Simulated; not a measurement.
# KBiO3 (model cell, started as cubic perovskite with Bi in the octahedra): a soft mode frozen in, part 2 of 3

Wanted: the energy along a soft mode of KBiO3 (model cell, started as cubic perovskite with Bi in the octahedra) and the structure at the end.

DFT PBEsol, scalar-relativistic, plane waves, PAW; PAW set soft_1.

So far, highest frequency on the path or at a solved wavevector (cm⁻¹): step 2 (the dispersion) 651. Also lowest frequency on the path (cm⁻¹): step 2 -139.

The structure was built from a prototype and need not be the compound's stable phase.

### Step 4. The mode frozen in, largest atomic shift 0.32 Å

The atoms are moved along the unstable eigenvector, the largest shift by 0.32 Å, with the cell fixed.

input.yaml

```yaml
crystal:
  lattice:
    - [4.2031162942, 4.2031162942, 0.0]
    - [4.2031162942, 0.0, 4.2031162942]
    - [4.2031162942, 0.0, -4.2031162942]
  atoms:
    - { symbol: K, position: [0.0, 0.0, 0.0] }
    - { symbol: K, position: [0.0, 0.5, 0.5] }
    - { symbol: Bi, position: [0.5, 0.25, 0.75] }
    - { symbol: Bi, position: [0.5, 0.75, 0.25] }
    - { symbol: O, position: [0.5, -0.0380669933, -0.0380669933] }
    - { symbol: O, position: [0.5, 0.5380669933, 0.5380669933] }
    - { symbol: O, position: [0.0, 0.5, 0.0] }
    - { symbol: O, position: [0.0, 0.0, 0.5] }
    - { symbol: O, position: [0.5, 0.0380669933, 0.4619330067] }
    - { symbol: O, position: [0.5, 0.4619330067, 0.0380669933] }
kpoints:
  mp_grid: { grid: [8, 8, 8] }
hamiltonian:
  xc: pbesol
  pseudopotentials: { kind: paw, paw: { folder: soft_1 }, xc_functional: pbe }
scf:
  occupations: { method: methfessel_paxton, width: 0.2 }
output:
  forces: true
  stress: true
  eigenvalues: true
```

Launch:

```
> dft run input.yaml --threads 4 --pin off --max-ram 16384MiB --backend cpu --events-out ev --progress --plain --runs-dir out
```

Numbers of over 12 decimals in the logs are rounded to 6 here.

What it wrote:

```text
[...]
Crystal: 10 atoms, lattice volume = 148.506 Å³
Basis set: ecut = 420 eV, 2891 PW (Γ), exchange–correlation on 80×80×80 points (8 copies of the dense FFT grid, shifted against one another)
Bands: 52, of which v1, the nominal top of the filled ones, is band 42 counted from 1 (41 counted from 0)
Symmetry: 16 space group operations
[...]
k-points: 59 of 512
[...]
k-point 0: bands = [... 38 lower, 6.1913, 6.1913, 6.9602, 7.0373, 7.0373, 12.2416, 12.2669, 12.2669, ... 6 higher]
  k-point 1: bands = [... 38 lower, 6.2015, 6.2018, 6.9518, 6.9565, 6.9970, 11.3759, 12.5161, 12.5995, ... 6 higher]
  k-point 2: bands = [... 38 lower, 6.2614, 6.2690, 6.7954, 6.8475, 7.0291, 10.3772, 13.1608, 13.2997, ... 6 higher]
  k-point 58: bands = [... 38 lower, 6.1307, 6.1315, 6.1315, 6.8741, 9.1035, 10.5518, 13.6450, 13.6450, ... 6 higher]
[key lines of the parts left out:]
SCF converged after 10 iterations
Free energy (F): -30882.166587 eV
Fermi energy:    7.012632 eV
P = ⅓ Tr σ = -0.7355 GPa (-7.355 kbar)
```

Wall time 6.9 s (4 threads of Arm Neoverse V2, shared host); peak memory 0.68 GiB.

Numbers from this step:

| Property | Result |
| --- | --- |
| pressure | -0.7355 GPa |
| energy from the undistorted cell | -8.999 meV/atom |

The energy, extrapolated to zero smearing, is -9.00 meV/atom against the undistorted cell.

The run ends at a pressure of -0.74 GPa, with forces up to 0.010 eV/Å.

### Step 5. Energy along the mode, all amplitudes (two of the runs are shown above)

An imaginary frequency means negative curvature, so the energy should fall and then rise again as anharmonic terms take over.

Numbers from this step:

```yaml
depth_at_the_lowest_point_sampled: 8.999 meV/atom
largest_atomic_shift_at_that_point: 0.32 Å
```

The energy from the parent by largest atomic shift:

| largest atomic shift (Å) | energy from the parent (meV/atom) |
| --- | --- |
| 0.000 | 0 |
| 0.040 | -0.308 |
| 0.080 | -1.19 |
| 0.140 | -3.29 |
| 0.220 | -6.56 |
| 0.320 | -9.00 |
| 0.450 | -3.8 |
| 0.600 | 23.8 |

Displacement at unit largest shift by atom:

| atom | x (Å) | y (Å) | z (Å) | size |
| --- | --- | --- | --- | --- |
| K1 | 0.00 | 0.00 | 0.00 | 0.00 |
| K2 | 0.00 | 0.00 | 0.00 | 0.00 |
| Bi3 | 0.00 | 0.00 | 0.00 | 0.00 |
| Bi4 | 0.00 | 0.00 | 0.00 | 0.00 |
| O5 | -1.00 | 0.00 | 0.00 | 1.00 |
| O6 | 1.00 | 0.00 | 0.00 | 1.00 |
| O7 | 0.00 | 0.00 | 0.00 | 0.00 |
| O8 | 0.00 | 0.00 | 0.00 | 0.00 |
| O9 | 0.00 | 0.00 | 1.00 | 1.00 |
| O10 | 0.00 | 0.00 | -1.00 | 1.00 |

The lowest of the steps tried is at 0.32 Å, 9.00 meV/atom below the parent; the bottom of the well need not coincide with a step.

### Step 6. Relaxing from the distorted cell

Starting from the lowest point found, all atoms and the cell are let go, so that strain and other modes of the same symmetry can join in.

Edit input.yaml of step 4 so:

```diff
@@ -27 +27,6 @@
   eigenvalues: true
+relax:
+  adjacent_minimum: "off"
+  f_tol: 0.002
+  max_steps: 120
+  cell: { stress_tol: 0.03 }
```

What it wrote:

```text
[...]
Crystal: 10 atoms, lattice volume = 148.506 Å³
Basis set: ecut = 420 eV, 2891 PW (Γ), exchange–correlation on 80×80×80 points (8 copies of the dense FFT grid, shifted against one another)
Bands: 52, of which v1, the nominal top of the filled ones, is band 42 counted from 1 (41 counted from 0)
Symmetry: 16 space group operations
[...]
k-points: 59 of 512
[...]
SCF iter   1: F=—  HF=-30884.746528 eV  |F-HF|=—  |Δ(HF+E_count)|=         —  Δρ=6.23e-2  dr2=6.03e0  ethr=3.10e-3  ⟨swp⟩=9.3  Hψ=14500  notcnv=0  defer=28
[...]
SCF iter  10: F=-30882.166587 eV  HF=-30882.166587 eV  |F-HF|=5.53e-10  |Δ(HF+E_count)|=   5.30e-8  S|Δr|=    0.00e0  Δρ=2.47e-6  dr2=2.05e-8  ethr=1.19e-10  ⟨swp⟩=15.3  Hψ=15823  notcnv=0
SCF 1 converged in 10 iterations: F = -30882.166587 eV  dr2 = 2.05e-8
[...]
relax step   1: F+E_penalty+E_count = -30882.16658731 eV  Δ(F+E_penalty+E_count) = +0.000e0 eV  max|allowed force component| = 1.048e-2 eV/Å  Δτ_max = 0.0000 Å  P = -0.736 GPa  Ω = 148.506 Å³  (10 SCF iters, dr2 threshold 1.00e-7 eV, accepted)
Crystal: 10 atoms, lattice volume = 147.006 Å³
Basis set: ecut = 420 eV, 2839 PW (Γ), exchange–correlation on 80×80×80 points (8 copies of the dense FFT grid, shifted against one another)
[...]
SCF iter   6: F=-30882.187543 eV  HF=-30882.187543 eV  |F-HF|=5.26e-8  |Δ(HF+E_count)|=   2.27e-7  S|Δr|=    0.00e0  Δρ=6.54e-6  dr2=6.16e-8  ethr=1.19e-9  ⟨swp⟩=4.5  Hψ=9844  notcnv=0
SCF 2 converged in 6 iterations: F = -30882.187543 eV  dr2 = 6.16e-8
relax step   2: F+E_penalty+E_count = -30882.18754272 eV  Δ(F+E_penalty+E_count) = -2.096e-2 eV  max|allowed force component| = 3.212e-2 eV/Å  Δτ_max = 0.0205 Å  P = +0.121 GPa  Ω = 147.006 Å³  energy of the carried Pulay correction = +2.897e-3 eV  (6 SCF iters, dr2 threshold 1.00e-6 eV, accepted)
Crystal: 10 atoms, lattice volume = 146.887 Å³
Basis set: ecut = 420 eV, 2815 PW (Γ), exchange–correlation on 80×80×80 points (8 copies of the dense FFT grid, shifted against one another)
[...]
SCF iter   6: F=-30882.190786 eV  HF=-30882.190786 eV  |F-HF|=3.12e-8  |Δ(HF+E_count)|=   4.46e-7  S|Δr|=    0.00e0  Δρ=5.41e-6  dr2=4.15e-8  ethr=9.03e-10  ⟨swp⟩=7.5  Hψ=13362  notcnv=0
SCF 3 converged in 6 iterations: F = -30882.190786 eV  dr2 = 4.15e-8
[...]
relax step   3: F+E_penalty+E_count = -30882.19078622 eV  Δ(F+E_penalty+E_count) = -3.243e-3 eV  max|allowed force component| = 1.668e-2 eV/Å  Δτ_max = 0.0227 Å  P = +0.045 GPa  Ω = 146.887 Å³  energy of the carried Pulay correction = +3.128e-3 eV  (6 SCF iters, dr2 threshold 7.58e-7 eV, accepted)
[...]
relax step   4: F+E_penalty+E_count = -30882.19135657 eV  Δ(F+E_penalty+E_count) = -5.703e-4 eV  max|allowed force component| = 2.056e-3 eV/Å  Δτ_max = 0.0137 Å  P = +0.028 GPa  Ω = 146.779 Å³  energy of the carried Pulay correction = +3.337e-3 eV  (6 SCF iters, dr2 threshold 1.74e-8 eV, accepted)
[...]
relax step   5: F+E_penalty+E_count = -30882.19125534 eV  Δ(F+E_penalty+E_count) = +1.012e-4 eV  max|allowed force component| = 1.989e-4 eV/Å  Δτ_max = 0.0016 Å  P = -0.003 GPa  Ω = 146.837 Å³  energy of the carried Pulay correction = +3.225e-3 eV  (6 SCF iters, dr2 threshold 5.20e-9 eV, accepted)
[...]
relax step   6: F+E_penalty+E_count = -30882.18855099 eV  Δ(F+E_penalty+E_count) = +2.704e-3 eV  max|allowed force component| = 2.369e-4 eV/Å  Δτ_max = 0.0000 Å  P = -0.039 GPa  Ω = 146.837 Å³  stress off target by 6.70e-2 GPa  SCF on the basis re-selected at this cell (its energy is not comparable with the rows above)  (7 SCF iters)
[...]
relax step   7: F+E_penalty+E_count = -30882.18871223 eV  Δ(F+E_penalty+E_count) = -1.612e-4 eV  max|allowed force component| = 2.974e-4 eV/Å  Δτ_max = 0.0012 Å  P = +0.004 GPa  Ω = 146.764 Å³  energy of the carried Pulay correction = +1.405e-4 eV  (5 SCF iters, dr2 threshold 1.12e-8 eV, accepted)
[...]
SCF iter   5: F=-30882.188564 eV  HF=-30882.188564 eV  |F-HF|=7.28e-12  |Δ(HF+E_count)|=  7.28e-12  S|Δr|=    0.00e0  Δρ=5.44e-8  dr2=5.21e-12  ethr=1.00e-12  ⟨swp⟩=4.0  Hψ=9141  notcnv=0
SCF 8 converged in 5 iterations: F = -30882.188564 eV  dr2 = 5.21e-12
relax step   8: F+E_penalty+E_count = -30882.18856363 eV  Δ(F+E_penalty+E_count) = +1.486e-4 eV  max|allowed force component| = 2.934e-4 eV/Å  Δτ_max = 0.0000 Å  P = +0.003 GPa  Ω = 146.764 Å³  stress off target by 3.03e-3 GPa  SCF on the basis re-selected at this cell (its energy is not comparable with the rows above)  (5 SCF iters)
[...]
SCF converged after 5 iterations
[...]
Free energy (F): -30882.188564 eV
[...]
Internal energy: -30882.190188 eV  (E = F + TS)
E sigma→0 (E₀):  -30882.188970 eV
Entropy (-TS):   0.001624 eV (0.162 meV/atom)
Fermi energy:    7.172056 eV
[...]
--- Forces (eV/Å), atoms counted from 1 ---
  atom   1  K      0.00000000     0.00000000     0.00000000
  atom   2  K      0.00000000     0.00000000     0.00000000
  atom   3  Bi     0.00000000     0.00000000     0.00000000
  atom   4  Bi     0.00000000     0.00000000    -0.00000000
  atom   5  O     -0.00029341     0.00000000     0.00000000
  atom   6  O      0.00029341     0.00000000     0.00000000
  atom   7  O     -0.00000000     0.00000000    -0.00000000
  atom   8  O     -0.00000000     0.00000000    -0.00000000
  atom   9  O      0.00000000     0.00000000     0.00029341
  atom  10  O      0.00000000     0.00000000    -0.00029341
  max |Σ_I F_I| component: 1.04e-17 eV/Å
--- Stress (GPa, compression-positive) ---
        0.002280       0.000000       0.000000
        0.000000       0.003029       0.000000
        0.000000       0.000000       0.002280
  P = ⅓ Tr σ = 0.0025 GPa (0.025 kbar)
--- Band table (eV; the first three rows and the last of 59) ---
  k-point 0: bands = [... 38 lower, 6.4160, 6.4160, 7.0587, 7.1844, 7.1844, 12.3919, 12.4216, 12.5384, ... 6 higher]
  k-point 1: bands = [... 38 lower, 6.4151, 6.4159, 7.0848, 7.1054, 7.1428, 11.5517, 12.7392, 12.7728, ... 6 higher]
  k-point 2: bands = [... 38 lower, 6.4490, 6.4563, 6.9482, 7.0085, 7.2165, 10.5611, 13.3873, 13.4363, ... 6 higher]
  k-point 58: bands = [... 38 lower, 6.2996, 6.3843, 6.3843, 6.9407, 9.2429, 10.7532, 13.8651, 13.8651, ... 6 higher]
--- Relaxed structure (6 steps of the walk, 6 accepted, 2 SCFs on fresh bases) ---
  F+E_penalty+E_count = -30882.18856363 eV   max|allowed force component| = 2.934e-4 eV/Å   (the final SCF, on the basis selected at the relaxed cell)
  cell:  # Å, volume = 146.7640 Å³
    - [4.160885, 4.238557, 0]
    - [4.160885, 0, 4.160885]
    - [4.160885, 0, -4.160885]
  atoms:
    - { symbol: K, position: [0, 1.4445310909662655e-19, 0] }
    - { symbol: K, position: [0, 0.500000, 0.500000] }
    - { symbol: Bi, position: [0.500000, 0.250000, 0.75] }
    - { symbol: Bi, position: [0.500000, 0.75, 0.250000] }
    - { symbol: O, position: [0.500000, -0.044788, -0.044788] }
    - { symbol: O, position: [0.500000, 0.544788, 0.544788] }
    - { symbol: O, position: [0, 0.500000, 0.0] }
    - { symbol: O, position: [0, 0.0, 0.500000] }
    - { symbol: O, position: [0.500000, 0.044788, 0.455212] }
    - { symbol: O, position: [0.500000, 0.455212, 0.044788] }
```

Elapsed: 47 s, on 4 threads; peak memory 0.72 GiB; 3.1 min of CPU time.

The steps of the relaxation:

| step | energy less that of the first step (eV) | largest force component (eV/Å) | pressure (GPa) | volume (Å³) |
| --- | --- | --- | --- | --- |
| 1 | 0.0000 | 0.0105 | -0.74 | 148.51 |
| 2 | -0.0210 | 0.0321 | 0.12 | 147.01 |
| 3 | -0.0242 | 0.0167 | 0.04 | 146.89 |
| 4 | -0.0248 | 0.0021 | 0.03 | 146.78 |
| 5 | -0.0247 | 0.0002 | 0.00 | 146.84 |
| 6* | -0.0220 | 0.0002 | -0.04 | 146.84 |
| 7 | -0.0221 | 0.0003 | 0.00 | 146.76 |
| 8* | -0.0220 | 0.0003 | 0.00 | 146.76 |

Relaxation steps marked * repeat the geometry before them on a plane-wave basis chosen anew for their cell, so energy and pressure can jump there.

Forces are held to the 16 operations that the run works with; a distortion that breaks them can't arise in this run.

| conventional cell, symmetrised | before | after | change |
| --- | --- | --- | --- |
| a (Å) | 5.944 | 5.884 | -1.0 % |
| b (Å) | 5.944 | 5.884 | -1.0 % |
| c (Å) | 8.406 | 8.477 | +0.8 % |
| volume (Å³/atom) | 14.85 | 14.68 | -1.2 % |

The atoms that moved most (Å, as changes of fractional coordinates times the final cell):

| atom | dx | dy | dz | length |
| --- | --- | --- | --- | --- |
| O6 | 0.056 | 0.000 | 0.000 | 0.056 |
| O5 | -0.056 | 0.000 | 0.000 | 0.056 |
| O10 | 0.000 | 0.000 | -0.056 | 0.056 |
| O9 | 0.000 | 0.000 | 0.056 | 0.056 |

Final coordinates:

```cif
data_structure
_symmetry_space_group_name_H-M 'P 1'
_symmetry_Int_Tables_number 1
_cell_length_a 5.9396
_cell_length_b 5.8844
_cell_length_c 5.8844
_cell_angle_alpha 90.000
_cell_angle_beta 60.307
_cell_angle_gamma 60.307
_cell_volume 146.76
loop_
_atom_site_label
_atom_site_type_symbol
_atom_site_fract_x
_atom_site_fract_y
_atom_site_fract_z
_atom_site_occupancy
K1 K 0.00000 0.00000 0.00000 1
K2 K 0.00000 0.50000 0.50000 1
Bi3 Bi 0.50000 0.25000 0.75000 1
Bi4 Bi 0.50000 0.75000 0.25000 1
O5 O 0.50000 0.95521 0.95521 1
O6 O 0.50000 0.54479 0.54479 1
O7 O 0.00000 0.50000 0.00000 1
O8 O 0.00000 0.00000 0.50000 1
O9 O 0.50000 0.04479 0.45521 1
O10 O 0.50000 0.45521 0.04479 1
```

This step gave:

```
pressure        : 0.002530 GPa
volume per atom : 14.68 Å³
```

The distorted start has space group I4/mcm; the relaxation ends in I4/mcm.

### Step 7. The new phase in its own primitive cell

The relaxed structure is symmetrised, reduced to its primitive cell and relaxed tightly, as its phonons need.

input.yaml, the sections that differ from step 6:

```yaml
crystal:
  lattice:
    - [-2.9421899571, 2.9421899571, 4.2385565933]
    - [2.9421899571, -2.9421899571, 4.2385565933]
    - [2.9421899571, 2.9421899571, -4.2385565933]
  atoms:
    - { symbol: K, position: [0.75, 0.25, 0.5] }
    - { symbol: K, position: [0.25, 0.75, 0.5] }
    - { symbol: Bi, position: [0.0, 0.0, 0.0] }
    - { symbol: Bi, position: [0.5, 0.5, 0.0] }
    - { symbol: O, position: [0.7947882723, 0.2947882723, 0.0895765446] }
    - { symbol: O, position: [0.2052117277, 0.7052117277, 0.9104234554] }
    - { symbol: O, position: [0.75, 0.75, 0.0] }
    - { symbol: O, position: [0.25, 0.25, 0.0] }
    - { symbol: O, position: [0.2947882723, 0.2052117277, 0.5] }
    - { symbol: O, position: [0.7052117277, 0.7947882723, 0.5] }
relax:
  adjacent_minimum: "off"
  f_tol: 0.001
  max_steps: 60
  cell: { stress_tol: 0.01 }
# kpoints, hamiltonian, scf, output: as in step 6
```

What it wrote:

```text
[...]
Crystal: 10 atoms, lattice volume = 146.764 Å³
Basis set: ecut = 420 eV, 2815 PW (Γ), exchange–correlation on 80×80×80 points (8 copies of the dense FFT grid, shifted against one another)
Bands: 52, of which v1, the nominal top of the filled ones, is band 42 counted from 1 (41 counted from 0)
Symmetry: 16 space group operations
[...]
k-points: 59 of 512
[...]
- { symbol: K, position: [0.25, 0.75, 0.5] }
    - { symbol: Bi, position: [0.0, 0.0, 0.0] }
    - { symbol: Bi, position: [0.5, 0.5, 0.0] }
    - { symbol: O, position: [0.794788, 0.294788, 0.089577] }
    - { symbol: O, position: [0.205212, 0.7052117277, 0.9104234554] }
    - { symbol: O, position: [0.75, 0.75, 0.0] }
    - { symbol: O, position: [0.25, 0.25, 0.0] }
    - { symbol: O, position: [0.2947882723, 0.2052117277, 0.5] }
    - { symbol: O, position: [0.7052117277, 0.7947882723, 0.5] }
[key lines of the parts left out:]
SCF converged after 6 iterations
Free energy (F): -30882.188564 eV
Fermi energy:    7.172056 eV
P = ⅓ Tr σ = 0.0025 GPa (0.025 kbar)
```

Run time: 14 s. Hardware: 4 threads; peak memory 0.7 GiB; 53 s of CPU time.

Little changed from the start: no atom moved by 0.005 Å and no cell edge by 0.1 %.

Numbers from this step:

```yaml
pressure: 0.002532 GPa
```

The largest force component left is 0.21 meV/Å and the pressure is 0.003 GPa, within the tolerances set. The cell now holds 14.68 Å³/atom.

(Part 2 of 3 ends here.)

[Logs are printed without paths, hosts, clocks, repeated set-up lines and the standing remarks that a program may print on its own settings, such as how far it seeks lower states.]

[Hosts, paths, dates, database ids (printed as entryN), source tags and the programs' standing remarks are cut or masked in the printed files.]
